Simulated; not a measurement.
# RbCuBr2 (invented, CuAu-ordered zincblende type): band edges against volume, part 3 of 4

Wanted: the band edges of RbCuBr2 (invented, CuAu-ordered zincblende type) over a range of volumes. The cell was relaxed beforehand at this level; its volume lies 14.5 % under that of the starting entry.

DFT PBEsol, scalar-relativistic, plane waves, PAW.

So far, gap (eV): step 3 (curvature at the band edges) 1.08; step 6 (V/V0 1.06) 1.02; step 9 (V/V0 1.03) 1.05.

### Step 12. Effective masses, V/V0 0.97

input.yaml

```yaml
crystal:
  lattice:
    - [4.3175866408, 0.0, 0.0]
    - [0.0, 4.3175866408, 0.0]
    - [0.0, 0.0, 7.0332019057]
  atoms:
    - { symbol: Rb, position: [0.0, 0.0, 0.0] }
    - { symbol: Cu, position: [0.5, 0.5, 0.5] }
    - { symbol: Br, position: [0.0, 0.5, 0.3351983531] }
    - { symbol: Br, position: [0.5, 0.0, 0.6648016469] }
kpoints:
  mp_grid: { grid: [6, 6, 4] }
hamiltonian:
  xc: pbesol
scf:
  occupations: { method: gaussian, width: 0.01 }
  n_extra_bands: 10
output:
  eigenvalues: true
  eigenstates:
    kpoints:
      - [0.0, 0.0, 0.0]
      - [0.005497322, 0.0, 0.0]
      - [0.0, 0.005497322, 0.0]
      - [0.0, 0.0, 0.008954951]
      - [0.003887194, 0.003887194, 0.0]
      - [0.003887194, -0.003887194, 0.0]
      - [0.003887194, 0.0, 0.006332106]
      - [0.003887194, 0.0, -0.006332106]
      [... 151 more points cut here ...]
checkpoint:
  read: start.run
  write: ck
  compress: false
  write_wavefunctions: false
  write_every: 100000
```

On the command line:

```console
$ dft run input.yaml --threads 4 --pin off --max-ram 8192MiB --backend cpu --events-out ev --progress --plain --runs-dir out
```

Numbers of over 12 decimals in the logs are rounded to 6 here.

What it wrote:

```text
[...]
Crystal: 4 atoms, lattice volume = 131.110 Å³
Basis set: ecut = 420 eV, 2559 PW (Γ)
Bands: 31, of which v1, the nominal top of the filled ones, is band 21 counted from 1 (20 counted from 0)
Symmetry: 8 space group operations
[...]
k-points: 30 of 144 (time reversal used)
[...]
--- Band table (eV; the first three rows and the last of 30) ---
  k-point 0: bands = [... 17 lower, 3.3384, 4.1880, 4.1880, 4.2227, 5.3992, 7.2741, 8.7505, 8.8945, ... 6 higher]
  k-point 1: bands = [... 17 lower, 3.3303, 4.1180, 4.2084, 4.2084, 5.8848, 7.4317, 8.2866, 9.1083, ... 6 higher]
  k-point 2: bands = [... 17 lower, 3.3225, 4.0517, 4.2289, 4.2289, 6.7886, 6.9500, 8.2542, 8.9926, ... 6 higher]
  k-point 29: bands = [... 17 lower, 3.1495, 3.1495, 3.5835, 3.7657, 8.0723, 8.3708, 8.3708, 9.9838, ... 6 higher]
[key lines of the parts left out:]
SCF converged after 3 iterations
Free energy (F): -15282.083419 eV
Fermi energy:    4.826145 eV
```

Wall time 5.7 s (4 threads of Intel Xeon 6975P-C (Granite Rapids), shared host); peak memory 0.66 GiB; 22 s of CPU time.

At V/V0 = 0.97 the gap is 1.11 eV, from Γ–M at 0.18 to Γ, against 1.05 eV (Γ–M at 0.25 to Γ) at 1.03.

### Step 13. Another volume, V/V0 0.94

The next volume of the series.

The cell differs from the one that the last finished run ended in (a 4.318 → 4.304 Å, b 4.318 → 4.304 Å, c 7.033 → 6.860 Å).

input.yaml

```yaml
crystal:
  lattice:
    - [4.3037598893, 0.0, 0.0]
    - [0.0, 4.3037598893, 0.0]
    - [0.0, 0.0, 6.8595442137]
  atoms:
    - { symbol: Rb, position: [0.0, 0.0, 0.0] }
    - { symbol: Cu, position: [0.5, 0.5, 0.5] }
    - { symbol: Br, position: [0.0, 0.5, 0.3381170566] }
    - { symbol: Br, position: [0.5, 0.0, 0.6618829434] }
kpoints:
  mp_grid: { grid: [6, 6, 4] }
hamiltonian:
  xc: pbesol
scf:
  occupations: { method: gaussian, width: 0.02 }
output:
  forces: true
  stress: true
  eigenvalues: true
relax:
  adjacent_minimum: "off"
  f_tol: 0.001
  max_steps: 60
  cell: { stress_tol: 0.02, fix: [volume] }
```

What it wrote:

```text
[...]
Crystal: 4 atoms, lattice volume = 127.055 Å³
Basis set: ecut = 420 eV, 2503 PW (Γ), exchange–correlation on 60×60×96 points (8 copies of the dense FFT grid, shifted against one another)
Bands: 26, of which v1, the nominal top of the filled ones, is band 21 counted from 1 (20 counted from 0)
Symmetry: 8 space group operations
[...]
k-points: 30 of 144 (time reversal used)
[...]
--- Relaxed structure (6 steps of the walk, 6 accepted, 1 SCFs on fresh bases) ---
[...]
cell:  # Å, volume = 127.0549 Å³
    - [4.235994, 0, -9.55570175234052e-18]
    - [0, 4.235994, 0]
    - [-1.523034749825962e-17, 0, 7.080774]
  atoms:
    - { symbol: Rb, position: [0, 0, 0] }
    - { symbol: Cu, position: [0.500000, 0.500000, 0.500000] }
    - { symbol: Br, position: [2.646389672477237e-19, 0.500000, 0.332135] }
    - { symbol: Br, position: [0.500000, 0, 0.667865] }
[key lines of the parts left out:]
SCF converged after 9 iterations
Free energy (F): -15282.056620 eV
Fermi energy:    5.129065 eV
P = ⅓ Tr σ = 1.4480 GPa (14.480 kbar)
```

It took 9 s on 4 threads; peak memory 0.54 GiB; 33 s of CPU time.

Relaxation path:

```tsv
step	energy less that of the first step (eV)	largest force component (eV/Å)	pressure (GPa)	volume (Å³)
1	0.0000	0.1068	1.77	127.05
2	-0.0031	0.0208	1.67	127.05
3	-0.0052	0.0357	1.56	127.05
4	-0.0065	0.0438	1.46	127.05
5	-0.0070	0.0136	1.44	127.05
6	-0.0070	0.0000	1.45	127.05
7*	-0.0069	0.0001	1.45	127.05
```

Relaxation steps marked * repeat the geometry before them on a plane-wave basis chosen anew for their cell, so energy and pressure can jump there.

The run keeps the 8 symmetry operations that it works with, so distortions that break them were not tested.

```tsv
conventional cell, symmetrised	before	after	change
a (Å)	4.304	4.236	-1.6 %
b (Å)	4.304	4.236	-1.6 %
c (Å)	6.860	7.081	+3.2 %
volume (Å³/atom)	31.76	31.76	-0.0 %
```

The atoms that moved most (Å, as changes of fractional coordinates times the final cell):

```tsv
atom	dx	dy	dz	length
Br4	0.000	0.000	0.042	0.042
Br3	0.000	0.000	-0.042	0.042
```

The relaxed structure:

```xyz
4
Lattice="4.2360 0.0000 0.0000 0.0000 4.2360 0.0000 0.0000 0.0000 7.0808" Properties=species:S:1:pos:R:3 pbc="T T T"
Rb    0.0000    0.0000    0.0000
Cu    2.1180    2.1180    3.5404
Br    0.0000    2.1180    2.3518
Br    2.1180    0.0000    4.7290
```

The relaxation ends with a largest force component of 5.0e-5 eV/Å.

### Step 14. Band mesh and path, V/V0 0.94

input.yaml

```yaml
crystal:
  lattice:
    - [4.2359936867, 0.0, 0.0]
    - [0.0, 4.2359936867, 0.0]
    - [0.0, 0.0, 7.0807737657]
  atoms:
    - { symbol: Rb, position: [0.0, 0.0, 0.0] }
    - { symbol: Cu, position: [0.5, 0.5, 0.5] }
    - { symbol: Br, position: [0.0, 0.5, 0.33213492] }
    - { symbol: Br, position: [0.5, 0.0, 0.66786508] }
kpoints:
  mp_grid: { grid: [6, 6, 4] }
  band_path:
    path:
      - [[0.0, 0.0, 0.0], [0.0, 0.5, 0.0], [0.5, 0.5, 0.0], [0.0, 0.0, 0.0], [0.0, 0.0, 0.5], [0.0, 0.5, 0.5], [0.5, 0.5, 0.5], [0.0, 0.0, 0.5]]
      - [[0.0, 0.5, 0.0], [0.0, 0.5, 0.5]]
      - [[0.5, 0.5, 0.0], [0.5, 0.5, 0.5]]
    npoints: 8
hamiltonian:
  xc: pbesol
scf:
  occupations: { method: gaussian, width: 0.01 }
  n_extra_bands: 10
output:
  eigenvalues: true
  boltztrap: { nscf_kmesh: [10, 10, 6] }
checkpoint:
  read: start.run
  write: ck
  compress: false
  write_wavefunctions: false
  write_every: 100000
```

What it wrote:

```text
[...]
Crystal: 4 atoms, lattice volume = 127.055 Å³
Basis set: ecut = 420 eV, 2479 PW (Γ)
Bands: 31, of which v1, the nominal top of the filled ones, is band 21 counted from 1 (20 counted from 0)
Symmetry: 8 space group operations
[...]
k-points: 30 of 144 (time reversal used)
[...]
--- Band table (eV; the first three rows and the last of 30) ---
  k-point 0: bands = [... 17 lower, 3.5806, 4.5069, 4.5069, 4.5187, 5.7039, 7.5245, 9.0078, 9.3256, ... 6 higher]
  k-point 1: bands = [... 17 lower, 3.5732, 4.4034, 4.5305, 4.5305, 6.2032, 7.6948, 8.5766, 9.4427, ... 6 higher]
  k-point 2: bands = [... 17 lower, 3.5658, 4.3308, 4.5544, 4.5544, 7.1929, 7.2005, 8.4730, 9.2056, ... 6 higher]
  k-point 29: bands = [... 17 lower, 3.4008, 3.4008, 3.7985, 4.0333, 8.2546, 8.5982, 8.5982, 10.2182, ... 6 higher]
[key lines of the parts left out:]
SCF converged after 3 iterations
Free energy (F): -15282.056675 eV
Fermi energy:    5.129151 eV
```

The job ended after 4.7 s (4 threads; peak memory 0.55 GiB).

Electronic bands along the path, in eV, zero at the Fermi level of the run; v1 is the highest filled band, c1 the lowest empty one:

```tsv
point	v4	v3	v2	v1	c1	c2	c3	c4
Γ	-1.55	-0.62	-0.62	-0.61	0.57	2.40	3.88	4.20
halfway	-1.51	-1.13	-0.71	-0.64	1.61	3.18	4.00	4.90
X	-1.41	-1.25	-0.89	-0.72	2.69	3.29	3.82	5.54
halfway	-1.58	-1.39	-1.22	-0.97	2.95	3.55	4.18	4.68
M	-1.73	-1.73	-1.26	-1.19	2.42	3.70	3.70	6.25
halfway	-1.49	-1.28	-1.07	-0.81	2.48	3.93	3.95	5.03
Γ	-1.55	-0.62	-0.62	-0.61	0.57	2.40	3.88	4.20
halfway	-1.56	-0.73	-0.60	-0.60	1.07	2.57	3.45	4.31
Z	-1.56	-0.80	-0.57	-0.57	2.06	2.07	3.34	4.08
halfway	-1.51	-1.10	-0.68	-0.68	2.10	3.01	3.86	4.51
R	-1.39	-1.24	-0.88	-0.76	2.29	3.56	4.55	4.79
halfway	-1.59	-1.39	-1.14	-1.03	3.13	3.87	4.12	4.80
A	-1.73	-1.73	-1.33	-1.10	3.12	3.47	3.47	5.09
halfway	-1.48	-1.28	-0.99	-0.85	2.77	3.63	4.30	4.67
Z	-1.56	-0.80	-0.57	-0.57	2.06	2.07	3.34	4.08
jump to X	-1.41	-1.25	-0.89	-0.72	2.69	3.29	3.82	5.54
halfway	-1.40	-1.24	-0.89	-0.74	2.46	3.42	4.20	5.08
R	-1.39	-1.24	-0.88	-0.76	2.29	3.56	4.55	4.79
jump to M	-1.73	-1.73	-1.26	-1.19	2.42	3.70	3.70	6.25
halfway	-1.73	-1.73	-1.29	-1.14	2.72	3.58	3.58	5.69
A	-1.73	-1.73	-1.33	-1.10	3.12	3.47	3.47	5.09
```

On this path the gap is indirect, 1.14 eV, with the valence top between M and Γ and the conduction bottom at Γ. The least direct gap is 1.19 eV.

### Step 15. Curvature at the band edges, V/V0 0.94

input.yaml, the sections that differ from step 14:

```yaml
kpoints:
  mp_grid: { grid: [6, 6, 4] }
output:
  eigenvalues: true
  eigenstates:
    kpoints:
      - [0.0, 0.0, 0.0]
      - [0.005393435, 0.0, 0.0]
      - [0.0, 0.005393435, 0.0]
      - [0.0, 0.0, 0.009015521]
      - [0.003813734, 0.003813734, 0.0]
      - [0.003813734, -0.003813734, 0.0]
      - [0.003813734, 0.0, 0.006374936]
      - [0.003813734, 0.0, -0.006374936]
      [... 151 more points cut here ...]
# crystal, hamiltonian, scf, checkpoint: as in step 14
```

What it wrote:

```text
[...]
Crystal: 4 atoms, lattice volume = 127.055 Å³
Basis set: ecut = 420 eV, 2479 PW (Γ)
Bands: 31, of which v1, the nominal top of the filled ones, is band 21 counted from 1 (20 counted from 0)
Symmetry: 8 space group operations
[...]
k-points: 30 of 144 (time reversal used)
[...]
--- Band table (eV; the first three rows and the last of 30) ---
  k-point 0: bands = [... 17 lower, 3.5806, 4.5069, 4.5069, 4.5187, 5.7039, 7.5245, 9.0078, 9.3256, ... 6 higher]
  k-point 1: bands = [... 17 lower, 3.5732, 4.4034, 4.5305, 4.5305, 6.2032, 7.6948, 8.5766, 9.4427, ... 6 higher]
  k-point 2: bands = [... 17 lower, 3.5658, 4.3308, 4.5544, 4.5544, 7.1929, 7.2005, 8.4730, 9.2056, ... 6 higher]
  k-point 29: bands = [... 17 lower, 3.4008, 3.4008, 3.7985, 4.0333, 8.2546, 8.5982, 8.5982, 10.2182, ... 6 higher]
[key lines of the parts left out:]
SCF converged after 3 iterations
Free energy (F): -15282.056675 eV
Fermi energy:    5.129151 eV
```

The job ended after 5.6 s (4 threads; peak memory 0.66 GiB; 22 s of CPU time).

Principal masses from central differences at 0.008 and 0.03 1/Å; none where several bands meet, where no mass tensor could be fitted or where the gap at the point is too small for a parabola. Band extrema:

```tsv
band	point	k1	k2	k3	valleys in the zone	degeneracy	E - E_VBM (eV)	direct gap there (eV)	m1 (m_e)	m2 (m_e)	m3 (m_e)	DOS mass of one valley (m_e)	conductivity mass (m_e)	non-parabolicity (1/eV)
conduction	Γ	0	0	0	1	1	1.137	1.185	0.298	0.298	0.314	0.303	0.303	-
valence	Γ-M 0.15	0.0737	0.0737	0	4	1	0	1.413	1.72	1.92	3.11	2.18	2.11	-
valence	Z	0	0	-0.5	1	2	-0.013	2.639	-	-	-	-	-	-
```

At V/V0 = 0.94 the gap is 1.14 eV, from Γ–M at 0.15 to Γ, against 1.11 eV (Γ–M at 0.18 to Γ) at 0.97.

### Step 16. Another volume, V/V0 0.9

The next volume of the series.

The cell differs from the one that the last finished run ended in (c 7.081 → 6.761 Å; other edges change by under 0.2 %).

input.yaml

```yaml
crystal:
  lattice:
    - [4.2418266757, 0.0, 0.0]
    - [0.0, 4.2418266757, 0.0]
    - [0.0, 0.0, 6.7608320113]
  atoms:
    - { symbol: Rb, position: [0.0, 0.0, 0.0] }
    - { symbol: Cu, position: [0.5, 0.5, 0.5] }
    - { symbol: Br, position: [0.0, 0.5, 0.3381170566] }
    - { symbol: Br, position: [0.5, 0.0, 0.6618829434] }
kpoints:
  mp_grid: { grid: [6, 6, 4] }
hamiltonian:
  xc: pbesol
scf:
  occupations: { method: gaussian, width: 0.02 }
output:
  forces: true
  stress: true
  eigenvalues: true
relax:
  adjacent_minimum: "off"
  f_tol: 0.001
  max_steps: 60
  cell: { stress_tol: 0.02, fix: [volume] }
```

What it wrote:

```text
[...]
Crystal: 4 atoms, lattice volume = 121.648 Å³
Basis set: ecut = 420 eV, 2367 PW (Γ), exchange–correlation on 60×60×96 points (8 copies of the dense FFT grid, shifted against one another)
Bands: 26, of which v1, the nominal top of the filled ones, is band 21 counted from 1 (20 counted from 0)
Symmetry: 8 space group operations
[...]
k-points: 30 of 144 (time reversal used)
[...]
--- Relaxed structure (6 steps of the walk, 6 accepted, 1 SCFs on fresh bases) ---
[...]
cell:  # Å, volume = 121.6483 Å³
    - [4.121269, 0, 0]
    - [0, 4.121269, 0.0]
    - [0, 0.0, 7.162159]
  atoms:
    - { symbol: Rb, position: [0, 0, -1.2829215938788335e-19] }
    - { symbol: Cu, position: [0.5, 0.5, 0.500000] }
    - { symbol: Br, position: [0, 0.5, 0.327995] }
    - { symbol: Br, position: [0.5, 0, 0.672005] }
[key lines of the parts left out:]
SCF converged after 10 iterations
Free energy (F): -15281.988197 eV
Fermi energy:    5.576538 eV
P = ⅓ Tr σ = 2.6355 GPa (26.355 kbar)
```

It took 8.8 s on 4 threads; peak memory 0.53 GiB; 33 s of CPU time.

The relaxation ends with a largest force component of 2.4e-4 eV/Å.

### Step 17. Band mesh and path, V/V0 0.9

input.yaml

```yaml
crystal:
  lattice:
    - [4.1212694565, 0.0, 0.0]
    - [0.0, 4.1212694565, 0.0]
    - [0.0, 0.0, 7.1621590633]
  atoms:
    - { symbol: Rb, position: [0.0, 0.0, 0.0] }
    - { symbol: Cu, position: [0.5, 0.5, 0.5] }
    - { symbol: Br, position: [0.0, 0.5, 0.3279953306] }
    - { symbol: Br, position: [0.5, 0.0, 0.6720046694] }
kpoints:
  mp_grid: { grid: [6, 6, 4] }
  band_path:
    path:
      - [[0.0, 0.0, 0.0], [0.0, 0.5, 0.0], [0.5, 0.5, 0.0], [0.0, 0.0, 0.0], [0.0, 0.0, 0.5], [0.0, 0.5, 0.5], [0.5, 0.5, 0.5], [0.0, 0.0, 0.5]]
      - [[0.0, 0.5, 0.0], [0.0, 0.5, 0.5]]
      - [[0.5, 0.5, 0.0], [0.5, 0.5, 0.5]]
    npoints: 8
hamiltonian:
  xc: pbesol
scf:
  occupations: { method: gaussian, width: 0.01 }
  n_extra_bands: 10
output:
  eigenvalues: true
  boltztrap: { nscf_kmesh: [10, 10, 6] }
checkpoint:
  read: start.run
  write: ck
  compress: false
  write_wavefunctions: false
  write_every: 100000
```

What it wrote:

```text
[...]
Crystal: 4 atoms, lattice volume = 121.648 Å³
Basis set: ecut = 420 eV, 2375 PW (Γ)
Bands: 31, of which v1, the nominal top of the filled ones, is band 21 counted from 1 (20 counted from 0)
Symmetry: 8 space group operations
[...]
k-points: 30 of 144 (time reversal used)
[...]
--- Band table (eV; the first three rows and the last of 30) ---
  k-point 0: bands = [... 17 lower, 3.9267, 4.9270, 4.9667, 4.9667, 6.1294, 7.9132, 9.3313, 9.9926, ... 6 higher]
  k-point 1: bands = [... 17 lower, 3.9213, 4.7972, 4.9952, 4.9952, 6.6408, 8.0902, 8.9713, 9.9347, ... 6 higher]
  k-point 2: bands = [... 17 lower, 3.9155, 4.7154, 5.0239, 5.0239, 7.5275, 7.7798, 8.8206, 9.4938, ... 6 higher]
  k-point 29: bands = [... 17 lower, 3.7752, 3.7777, 4.1162, 4.4188, 8.4822, 8.9217, 8.9217, 10.5164, ... 6 higher]
[key lines of the parts left out:]
SCF converged after 3 iterations
Free energy (F): -15281.988297 eV
Fermi energy:    5.576684 eV
```

Elapsed: 4.6 s, on 4 threads; peak memory 0.54 GiB.

### Step 18. Curvature at the band edges, V/V0 0.9

input.yaml, the sections that differ from step 17:

```yaml
kpoints:
  mp_grid: { grid: [6, 6, 4] }
output:
  eigenvalues: true
  eigenstates:
    kpoints:
      - [0.0, 0.0, 0.0]
      - [0.005247363, 0.0, 0.0]
      - [0.0, 0.005247363, 0.0]
      - [0.0, 0.0, 0.009119144]
      - [0.003710446, 0.003710446, 0.0]
      - [0.003710446, -0.003710446, 0.0]
      - [0.003710446, 0.0, 0.006448209]
      - [0.003710446, 0.0, -0.006448209]
      [... 98 more points cut here ...]
# crystal, hamiltonian, scf, checkpoint: as in step 17
```

What it wrote:

```text
[...]
Crystal: 4 atoms, lattice volume = 121.648 Å³
Basis set: ecut = 420 eV, 2375 PW (Γ)
Bands: 31, of which v1, the nominal top of the filled ones, is band 21 counted from 1 (20 counted from 0)
Symmetry: 8 space group operations
[...]
k-points: 30 of 144 (time reversal used)
[...]
--- Band table (eV; the first three rows and the last of 30) ---
  k-point 0: bands = [... 17 lower, 3.9267, 4.9270, 4.9667, 4.9667, 6.1294, 7.9132, 9.3313, 9.9926, ... 6 higher]
  k-point 1: bands = [... 17 lower, 3.9213, 4.7972, 4.9952, 4.9952, 6.6408, 8.0902, 8.9713, 9.9347, ... 6 higher]
  k-point 2: bands = [... 17 lower, 3.9155, 4.7154, 5.0239, 5.0239, 7.5275, 7.7798, 8.8206, 9.4938, ... 6 higher]
  k-point 29: bands = [... 17 lower, 3.7752, 3.7777, 4.1162, 4.4188, 8.4822, 8.9217, 8.9217, 10.5164, ... 6 higher]
[key lines of the parts left out:]
SCF converged after 3 iterations
Free energy (F): -15281.988297 eV
Fermi energy:    5.576684 eV
```

It took 3.9 s on 4 threads; peak memory 0.56 GiB.

Principal masses from central differences at 0.008 and 0.03 1/Å; none where several bands meet, where no mass tensor could be fitted or where the gap at the point is too small for a parabola. Band extrema:

```tsv
band	point	k1	k2	k3	valleys in the zone	degeneracy	E - E_VBM (eV)	direct gap there (eV)	m1 (m_e)	m2 (m_e)	m3 (m_e)	DOS mass of one valley (m_e)	conductivity mass (m_e)	non-parabolicity (1/eV)
conduction	Γ	0	0	0	1	1	1.105	1.163	0.292	0.292	0.296	0.293	0.293	-
valence	Z	0	0	-0.5	1	2	0	2.504	-	-	-	-	-	-
```

At V/V0 = 0.9 the gap is 1.11 eV, from Z to Γ, against 1.14 eV (Γ–M at 0.15 to Γ) at 0.94.

(Part 3 of 4 ends here.)

[Launcher and loader lines and one remark on files are left out of these logs.]

[Logs are printed without paths, hosts, clocks, repeated set-up lines and the standing remarks that a program may print on its own settings, such as how far it seeks lower states.]

[Hosts, paths, dates, database ids (printed as entryN), source tags and the programs' standing remarks are cut or masked in the printed files.]
